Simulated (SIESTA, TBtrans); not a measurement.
# Transport through 13 atomic layers of GaSb(001), Sb-terminated, between Mo(100) leads (relaxed at zero bias, lead layers held), part 2 of 3

Aim: how much does the transmission of 13 atomic layers of GaSb(001), Sb-terminated, between Mo(100) leads (relaxed at zero bias, lead layers held) hang on the level of theory, and what does each level cost? The current runs along the third cell vector; the first and last atoms are layers of the leads.

SIESTA 5.4.2 and TBtrans 5.4.2; PBE, numerical atomic orbitals (DZP), PseudoDojo norm-conserving files converted to PSML; other levels are named step by step (the session's first sound run).

So far. Step 2 (Relaxation with the leads held): The path lists 9 of the run's 10 geometries; the energy of the last one is missing from the table. From the first geometry to the last the energy changes by -0.748 eV. Step 3 (The electrode): SIESTA lists orbital radii in bohr. The longest on the lead's atoms, 7.78 bohr, is 4.12 Å, so two such orbitals overlap up to 8.23 Å; the nearest atoms of layers two apart are 8.21 Å apart.

## (4) The junction at zero bias, case PBE, DZP, periodic

This step: PBE, numerical atomic orbitals (DZP), PseudoDojo norm-conserving files converted to PSML; periodic run of the junction (SIESTA 5.4.2).

System of this step: 13 atomic layers of GaSb(001), Sb-terminated, between Mo(100) leads as built, then relaxed. The cell holds 39 atoms: 26 Mo, 7 Sb and 6 Ga. Cell: a = 4.469 Å, b = 4.469 Å, c = 41.384 Å, α = 90.0°, β = 90.0°, γ = 90.0°. Regions: left electrode layer, 8 atoms (8 Mo); scattering region, 23 atoms (10 Mo, 7 Sb and 6 Ga); right electrode layer, 8 atoms (8 Mo). The structure's axis is c.

The junction runs as a periodic cell, and its Hamiltonian is saved for the transmission.

The input, DEV.fdf:

```
SystemLabel DEV
NumberOfAtoms 39
NumberOfSpecies 3
%block ChemicalSpeciesLabel
  1 42 Mo
  2 51 Sb
  3 31 Ga
%endblock ChemicalSpeciesLabel
LatticeConstant 1.0 Ang
%block LatticeVectors
  4.468915 0.000000 0.000000
  0.000000 4.468915 0.000000
  0.000000 0.000000 41.383510
%endblock LatticeVectors
AtomicCoordinatesFormat Ang
%block AtomicCoordinatesAndAtomicSpecies
  0.000000 0.000000 0.790000 1
  2.234457 2.234457 0.790000 1
  2.234457 0.000000 2.370000 1
  0.000000 2.234457 2.370000 1
  0.000000 0.000000 3.950000 1
  2.234457 2.234457 3.950000 1
  2.234457 0.000000 5.530000 1
  0.000000 2.234457 5.530000 1
  0.000001 0.000002 7.105326 1
  2.234458 2.234458 7.146135 1
  2.234457 -0.000000 8.613351 1
  0.000005 2.234471 8.596601 1
  -0.000000 0.000002 10.374981 2
  2.234457 0.000000 12.202946 3
  2.234458 2.234457 13.748535 2
  0.000000 2.234457 15.323977 3
  -0.000000 -0.000000 16.850752 2
  2.234457 -0.000000 18.379617 3
  2.234457 2.234458 19.902026 2
  -0.000000 2.234458 21.424555 3
  -0.000000 -0.000000 22.953178 2
  2.234457 -0.000000 24.479874 3
  2.234457 2.234457 26.055356 2
  -0.000000 2.234457 27.601813 3
  -0.000000 -0.000000 29.435432 2
  2.234457 -0.000001 31.216494 1
  -0.000001 2.234457 31.201937 1
  -0.000001 -0.000001 32.704459 1
  2.234457 2.234457 32.665627 1
  2.234457 -0.000001 34.304116 1
  -0.000001 2.234457 34.310589 1
  0.000000 0.000000 35.853510 1
  2.234457 2.234457 35.853510 1
  2.234457 0.000000 37.433510 1
  0.000000 2.234457 37.433510 1
  0.000000 0.000000 39.013510 1
  2.234457 2.234457 39.013510 1
  2.234457 0.000000 40.593510 1
  0.000000 2.234457 40.593510 1
%endblock AtomicCoordinatesAndAtomicSpecies
XC.Functional GGA
XC.Authors PBE
PAO.BasisSize DZP
PAO.EnergyShift 0.01 Ry
PAO.SplitNorm 0.15
Mesh.Cutoff 300 Ry
ElectronicTemperature 300 K
Spin non-polarized
MaxSCFIterations 200
SCF.MustConverge true
SCF.DM.Tolerance 0.0001
SCF.H.Tolerance 0.001 eV
SCF.Mixer.Method Pulay
SCF.Mixer.Weight 0.05
SCF.Mixer.History 10
WriteMullikenPop 1
%block kgrid.MonkhorstPack
  6 0 0 0.0
  0 6 0 0.0
  0 0 2 0.0
%endblock kgrid.MonkhorstPack
%block TS.Elecs
  Left
  Right
%endblock TS.Elecs
%block TS.Elec.Left
  HS ELEC.TSHS
  DM-init bulk
  chemical-potential Left
  semi-inf-direction -A3
  electrode-position 1
  bulk true
  Eta 0.0001 eV
  Out-of-core true
  tbt.Out-of-core false
%endblock TS.Elec.Left
%block TS.Elec.Right
  HS ELEC.TSHS
  DM-init bulk
  chemical-potential Right
  semi-inf-direction +A3
  electrode-position end -1
  bulk true
  Eta 0.0001 eV
  Out-of-core true
  tbt.Out-of-core false
%endblock TS.Elec.Right
%block TS.ChemPots
  Left
  Right
%endblock TS.ChemPots
%block TS.ChemPot.Left
  mu V/2
  contour.eq
    begin
      C-Left
      T-Left
    end
%endblock TS.ChemPot.Left
%block TS.Contour.C-Left
  part circle
  from -80.0 eV + V/2 to -10 kT + V/2
  points 40
  method g-legendre
%endblock TS.Contour.C-Left
%block TS.Contour.T-Left
  part tail
  from prev to inf
  points 10
  method g-fermi
%endblock TS.Contour.T-Left
%block TS.ChemPot.Right
  mu -V/2
  contour.eq
    begin
      C-Right
      T-Right
    end
%endblock TS.ChemPot.Right
%block TS.Contour.C-Right
  part circle
  from -80.0 eV - V/2 to -10 kT - V/2
  points 40
  method g-legendre
%endblock TS.Contour.C-Right
%block TS.Contour.T-Right
  part tail
  from prev to inf
  points 10
  method g-fermi
%endblock TS.Contour.T-Right
TS.Elecs.Neglect.Principal true
TS.Contours.Eq.Pole 2.5 eV
%block TS.Contours.nEq
  neq
%endblock TS.Contours.nEq
%block TS.Contour.nEq.neq
  part line
  from -|V|/2 - 5 kT to |V|/2 + 5 kT
  delta 0.02 eV
  method mid-rule
%endblock TS.Contour.nEq.neq
Diag.ParallelOverK true
SaveElectrostaticPotential true
DM.UseSaveDM true
SolutionMethod diagon
TS.HS.Save true
```

Launch:

```bash
> OMP_NUM_THREADS=1 mpirun -n 4 siesta DEV.fdf > periodic.scf0.out
```

What it wrote:

```text
[set-up: chosen lines alone; mixer, timer, moment and ruler lines and repeats of a warning are left out throughout]
                           *  WELCOME TO SIESTA  *
reinit: Reading from file DEV.fdf
reinit: System Label: DEV
Semicore shell(s) with  8 electrons included in the valence for Mo
Semicore shell(s) with 10 electrons included in the valence for Sb
Semicore shell(s) with 10 electrons included in the valence for Ga
# WARNING: This information might be incomplete!
siesta: System type = bulk
initatomlists: Number of atoms, orbitals, and projectors:     39   728   702
redata: Spin configuration                          = none
redata: Mesh Cutoff                                 =   300.0000 Ry
redata: Max. number of SCF Iter                     =      200
Total number of electrons:   547.000000
siesta: k-grid: Number of k-points = 46
Attempting to read DM from file... Failed...
InitMesh: MESH = 48 x 48 x 432 = 995328
InitMesh: Mesh cutoff (required, used) =   300.000   301.172 Ry
[...]
iscf     Eharris(eV)        E_KS(eV)     FreeEng(eV)     dDmax    Ef(eV) dHmax(eV)
   scf:    1   -78740.467461   -79275.826391   -79275.854250  1.005124 -2.295777 88.388844
   scf:    2   -30134.619337   -64064.632231   -64064.706052  1.440899 -3.735167838.821266
   scf:    3   -77246.475928   -79385.982105   -79386.019833  1.503986 -2.606660 69.232594
   scf:    4   -79477.229193   -79444.485802   -79444.531074  0.099596 -2.619490 38.352799
   scf:    5   -79449.581660   -79450.010687   -79450.058656  0.038955 -2.644202 34.830005
   scf:    6   -79487.257257   -79474.939183   -79474.997529  0.080053 -2.822274 10.658342
   scf:    7   -79491.838262   -79484.506415   -79484.555308  0.118126 -3.059388  6.658591
   scf:    8   -79464.341382   -79483.830863   -79483.869912  0.256536 -3.428112 22.084907
   scf:    9   -79497.435455   -79495.078015   -79495.117386  0.054263 -3.501184  6.230159
   scf:   10   -79495.227074   -79495.633166   -79495.675028  0.029919 -3.532832  3.922185
   scf:   11   -79495.040004   -79495.889067   -79495.929880  0.022500 -3.530908  3.488275
   scf:   12   -79495.963690   -79496.152765   -79496.195371  0.013865 -3.547765  1.090360
   scf:   13   -79496.189842   -79496.193589   -79496.236190  0.004926 -3.550471  0.574351
   scf:   14   -79496.207730   -79496.202899   -79496.245641  0.003400 -3.552875  0.447216
   scf:   15   -79496.209895   -79496.208028   -79496.250775  0.002415 -3.556552  0.378659
   scf:   16   -79496.212730   -79496.210760   -79496.253510  0.001011 -3.557975  0.224518
   scf:   17   -79496.213442   -79496.213488   -79496.256176  0.002584 -3.560533  0.227827
   scf:   18   -79496.216217   -79496.215397   -79496.257940  0.001083 -3.560609  0.090765
   scf:   19   -79496.216538   -79496.216062   -79496.258473  0.001255 -3.560155  0.075042
   scf:   20   -79496.216365   -79496.216231   -79496.258593  0.000431 -3.560370  0.062418
   scf:   21   -79496.216586   -79496.216435   -79496.258771  0.000640 -3.561753  0.025686
   scf:   22   -79496.216573   -79496.216508   -79496.258857  0.000325 -3.562591  0.016458
   scf:   23   -79496.216574   -79496.216552   -79496.258930  0.000560 -3.563748  0.006884
   scf:   24   -79496.216549   -79496.216552   -79496.258937  0.000192 -3.564070  0.005194
   scf:   25   -79496.216560   -79496.216557   -79496.258941  0.000086 -3.564147  0.004517
   scf:   26   -79496.216551   -79496.216554   -79496.258940  0.000027 -3.564178  0.004464
   scf:   27   -79496.216563   -79496.216559   -79496.258942  0.000055 -3.564217  0.001739
   scf:   28   -79496.216564   -79496.216562   -79496.258943  0.000073 -3.564203  0.001073
   scf:   29   -79496.216564   -79496.216563   -79496.258944  0.000030 -3.564204  0.001045
   scf:   30   -79496.216568   -79496.216566   -79496.258944  0.000076 -3.564239  0.000639
SCF Convergence by DM+H criterion
max |DM_out - DM_in|         :     0.0000760771
max |H_out - H_in|      (eV) :     0.0006388384
SCF cycle converged after 30 iterations
[...]
siesta: E_KS(eV) =           -79496.2166
[...]
Max    0.450843    constrained
[...]
siesta: Final energy (eV):
siesta:  Band Struct. =  -14237.475022
siesta:       Kinetic =   36021.526489
siesta:       Hartree =  144946.401986
siesta:         Edftu =       0.000000
siesta:       Eso     =       0.000000
siesta:    Ext. field =       0.000000
siesta:         Exch. =  -14038.062950
siesta:         Corr. =    -985.577368
siesta:     Bulk bias =       0.000000
siesta:   Exch.-corr. =  -15023.640318
siesta:  Ion-electron = -327762.581336
siesta:       Ion-ion =   82322.076613
siesta:       Ekinion =       0.000000
siesta: D3 dispersion =       0.000000
siesta:         Total =  -79496.216566
siesta:         Fermi =      -3.564239
[...]
WARNING: BASIS_ENTHALPY and BASIS_HARRIS_ENTHALPY files are deprecated. They will be removed in future releases.
[...]
Job completed
Job completed
```

Wall time 18 min (4 MPI ranks of Intel Xeon Platinum 8259CL at 2.50GHz (Skylake/Cascade Lake), shared host); peak memory 1.9 GiB.

This step gave:

| Item | Value |
| --- | --- |
| free energy | -79496.2589 eV |
| Fermi energy | -3.564 eV |
| orbitals | 728 |
| lead step | 0.07490 eV |

This run is periodic; the leads' self-energies come in only at the next step. Counted from each run's Fermi level, the end layer's on-site energies lie 0.075 eV from those of the bulk electrode, a step that scatters a little. The largest force on an atom between the electrode layers is 0.45 eV/Å.

## (5) T(E) at 0 V, case PBE, DZP, periodic

This step: PBE, numerical atomic orbitals (DZP), PseudoDojo norm-conserving files converted to PSML; Hamiltonian of the periodic cell between leads' self-energies (TBtrans 5.4.2).

T(E) comes from the Green function of the saved Hamiltonian with both leads attached, energy by energy.

The input, TBT.fdf:

```
TS.Voltage 0 eV
TBT.HS DEV.TSHS
%block TBT.k
  12 0 0 0.0
  0 12 0 0.0
  0 0 1 0.0
%endblock TBT.k
%block TBT.Contour.line
  from -1.02 eV to 1.02 eV
  delta 0.04 eV
  method mid-rule
%endblock TBT.Contour.line
TBT.T.Bulk true
TBT.DOS.Gf true
TBT.T.Eig 0
TBT.Elecs.Eta 0.0001 eV
%include DEV.fdf
```

Launch:

```bash
> OMP_NUM_THREADS=1 mpirun -n 4 tbtrans TBT.fdf > periodic.tbt0.out
```

What it wrote:

```text
[set-up: chosen lines alone; mixer, timer, moment and ruler lines and repeats of a warning are left out throughout]
                           *  WELCOME TO TBtrans  *
reinit: Reading from file TBT.fdf
reinit: System Label: DEV
tbt: Number of transport k-points = 74
tbt: Electronic temperature (reference)             =  300.0000 K
tbt: No applied bias
tbt:           >> Electrodes <<
tbt: >> Left
tbt:   Chemical shift                               =    0.000000 eV
tbt:   Electronic temperature                       =  300.000000 K
tbt:   Electrode self-energy imaginary Eta          =  0.1000E-03 eV
tbt: >> Right
tbt:   Chemical shift                               =    0.000000 eV
tbt:   Electronic temperature                       =  300.000000 K
tbt:   Electrode self-energy imaginary Eta          =  0.1000E-03 eV
ts:              >> TBtrans contour <<
 Left principal cell is extending out with 128 elements:
    Atom 8 connects with atom 1
    Orbital 141 connects with orbital 8
    Hamiltonian value: |H(141,7608)|@R=2 =  0.431E-06 eV
    Overlap          :  S(141,7608)|@R=2 = -0.528E-11
 Right principal cell is extending out with 128 elements:
    Atom 1 connects with atom 8
    Orbital 8 connects with orbital 141
    Hamiltonian value: |H(8,11541)|@R=-2 =  0.431E-06 eV
    Overlap          :  S(8,11541)|@R=-2 = -0.528E-11
Region (23): [A]-device
  [ 9 -- 31 ]
  [ 1 -- 8 ]
  [ 9 -- 14 ]
  [ 32 -- 39 ]
  [ 25 -- 31 ]
Region (4): [TRI] device region
tbt: [memory] sum of electrode and sparse: 21.418 MB
tbt: Estimated file size of DEV.TBT.nc: 10.534 MB
[...]
Currents (ensure entire Fermi function window):
Left -> Right, V [V] / I [A]:  0.00000     V /  0.00000     A
Left -> Right, V [V] / P [W]:  0.00000     V /  0.00000     W
```

Run time: 9.1 min. Hardware: 4 MPI ranks; peak memory 0.29 GiB.

Numbers from this step:

- transmission at the Fermi level: 0.1076
- open channels of the lead: 3.318
- conductance: 0.1013 G₀
- conductance per area: 3.93e13 S/m²

One spin. Table of transmission by energy, zero at the Fermi level:

energy (eV), transmission and a bar from the least value:
```
   -1.000      0.154 ###############
   -0.920      0.106 ########
   -0.880      0.084 ####
   -0.800      0.085 ####
   -0.720      0.077 ###
   -0.640      0.083 ####
   -0.600      0.103 #######
   -0.520      0.068 ##
   -0.440      0.083 ####
   -0.360      0.069 ##
   -0.320      0.080 ###
   -0.240      0.082 ####
   -0.160      0.091 #####
   -0.120      0.103 #######
   -0.080      0.113 #########
   -0.040      0.112 #########
    0.000      0.108 ########
    0.040      0.092 #####
    0.120      0.060 
    0.160      0.059 
    0.240      0.086 ####
    0.320      0.085 ####
    0.360      0.084 ####
    0.440      0.097 ######
    0.520      0.109 ########
    0.600      0.115 #########
    0.640      0.125 ###########
    0.720      0.149 ##############
    0.800      0.173 ##################
    0.880      0.244 ##############################
    0.920      0.243 #############################
    1.000      0.247 ##############################
```

At the mean Fermi level; k in fractions of b1, b2. Transmission by k, the first 40 of 74 rows:

```tsv
k1	k2	weight	t
-0.4167	0	0.01389	0.003509
-0.3333	0	0.01389	0.3144
-0.25	0	0.01389	0.4324
-0.1667	0	0.01389	0.6205
-0.08333	0	0.01389	0.6759
0	0	0.006944	0.004756
0.5	0	0.006944	1.19e-7
-0.4167	0.08333	0.01389	6.40e-4
-0.3333	0.08333	0.01389	0.1768
-0.25	0.08333	0.01389	0.04349
-0.1667	0.08333	0.01389	0.2966
-0.08333	0.08333	0.01389	0.8182
0	0.08333	0.01389	0.6925
0.08333	0.08333	0.01389	0.8182
0.1667	0.08333	0.01389	0.2966
0.25	0.08333	0.01389	0.04349
0.3333	0.08333	0.01389	0.1768
0.4167	0.08333	0.01389	6.40e-4
0.5	0.08333	0.01389	4.93e-9
-0.4167	0.1667	0.01389	5.65e-5
-0.3333	0.1667	0.01389	0.001721
-0.25	0.1667	0.01389	3.95e-4
-0.1667	0.1667	0.01389	2.86e-4
-0.08333	0.1667	0.01389	0.3363
0	0.1667	0.01389	0.5975
0.08333	0.1667	0.01389	0.3363
0.1667	0.1667	0.01389	2.86e-4
0.25	0.1667	0.01389	3.95e-4
0.3333	0.1667	0.01389	0.001721
0.4167	0.1667	0.01389	5.65e-5
0.5	0.1667	0.01389	8.22e-11
-0.4167	0.25	0.01389	5.17e-6
-0.3333	0.25	0.01389	1.16e-4
-0.25	0.25	0.01389	7.52e-6
-0.1667	0.25	0.01389	3.34e-4
-0.08333	0.25	0.01389	0.04006
0	0.25	0.01389	0.3748
0.08333	0.25	0.01389	0.04006
0.1667	0.25	0.01389	3.34e-4
0.25	0.25	0.01389	7.52e-6
```

Mulliken DOS an atom, one spin over height of the atomic layer and energy from the Fermi level.

Values in states/eV, 12 rows by 16 columns, each cell a mean:
```
0.76 0.49 0.24 0.26 0.23 0.19 0.15 0.17 0.14 0.20 0.22 0.27 0.25 0.41 1.29 2.20
0.62 0.44 0.21 0.18 0.14 0.11 0.09 0.09 0.08 0.11 0.13 0.18 0.20 0.31 1.34 2.28
0.50 0.39 0.17 0.14 0.10 0.08 0.06 0.06 0.05 0.08 0.09 0.14 0.16 0.22 1.79 2.93
0.39 0.34 0.13 0.10 0.06 0.05 0.04 0.04 0.03 0.05 0.06 0.09 0.12 0.17 1.81 2.94
0.44 0.51 0.23 0.18 0.10 0.07 0.06 0.06 0.04 0.06 0.07 0.12 0.19 0.29 2.07 3.40
0.37 0.48 0.20 0.12 0.07 0.05 0.03 0.04 0.03 0.05 0.06 0.11 0.18 0.30 1.75 3.16
0.42 0.54 0.20 0.15 0.09 0.06 0.04 0.04 0.04 0.07 0.09 0.16 0.20 0.39 1.24 2.12
0.33 0.50 0.16 0.12 0.08 0.05 0.04 0.04 0.03 0.06 0.07 0.13 0.16 0.43 0.79 1.29
0.88 2.46 0.80 0.43 0.21 0.26 0.14 0.06 0.07 0.08 0.08 0.16 0.20 0.66 0.72 0.96
0.46 0.71 0.15 0.09 0.06 0.06 0.04 0.07 0.04 0.06 0.06 0.09 0.15 0.67 0.64 0.74
0.55 0.63 0.13 0.08 0.06 0.07 0.05 0.08 0.04 0.07 0.05 0.07 0.11 0.40 1.57 3.25
0.45 0.36 0.11 0.08 0.07 0.08 0.08 0.10 0.07 0.09 0.07 0.08 0.10 0.30 0.69 1.11
```
Columns: height of the atomic layer (Å) from 7.13 to 34.3 (not evenly spaced); rows upwards: energy from the Fermi level (eV) from -1 to 1.

One spin. The open channels of the lead by energy, zero at the Fermi level:

energy (eV), open channels of the lead and a bar from the least value:
```
   -1.000       3.60 ######
   -0.920       3.43 ####
   -0.800       3.32 ###
   -0.720       3.26 ##
   -0.600       3.23 ##
   -0.520       3.12 #
   -0.440       3.07 
   -0.320       3.46 ####
   -0.240       3.35 ###
   -0.160       3.29 ###
   -0.040       3.32 ###
    0.000       3.32 ###
    0.040       3.37 ###
    0.160       3.82 #########
    0.240       4.34 ###############
    0.320       4.48 ################
    0.440       4.60 #################
    0.520       5.09 #######################
    0.600       5.04 ######################
    0.720       5.07 #######################
    0.800       5.54 ############################
    0.920       5.71 ##############################
    1.000       5.59 #############################
```

One spin; device region. Table of density of states, device by energy, zero at the Fermi level; read off at these points:

```tsv
energy (eV)	density of states, device (states/eV)
-1.000	7.17
-0.960	7.08
-0.880	7.49
-0.840	11.9
-0.800	32.8
-0.720	8.69
-0.680	8.86
-0.640	7.17
-0.560	8.26
-0.520	9.68
-0.440	38.4
-0.400	7.32
-0.360	8.06
-0.280	7.64
-0.240	7.94
-0.200	9.99
-0.120	11.7
-0.080	11.1
-0.040	12.9
0.000	11.2
0.040	10.8
0.080	12.6
0.120	24.9
0.200	14.6
0.240	14.9
0.280	20.5
0.360	13.8
0.400	13.0
0.440	12.7
0.520	14.1
0.560	14.4
0.640	14.2
0.680	14.2
0.720	12.2
0.800	12.5
0.840	13.8
0.880	15.1
0.960	13.3
1.000	14.2
```

The conductance is 0.101 G0. By hand: With G0 = 2e²/h = 77.48 µS, G = 0.101 × 77.48 µS = 7.85 µS, a resistance of 127 kΩ a cell. Per area that is a resistance of 0.0254 Ω µm².

[end of part 2 of 3]

[Logs are printed without paths, hosts, clocks, repeated set-up lines and the standing remarks that a program may print on its own settings, such as how far it seeks lower states.]

[Hosts, paths, dates, database ids (printed as entryN), source tags and the programs' standing remarks are cut or masked in the printed files.]

[The hand estimate by Mott's formula is printed only where it lies within 25 % of the full integral.]
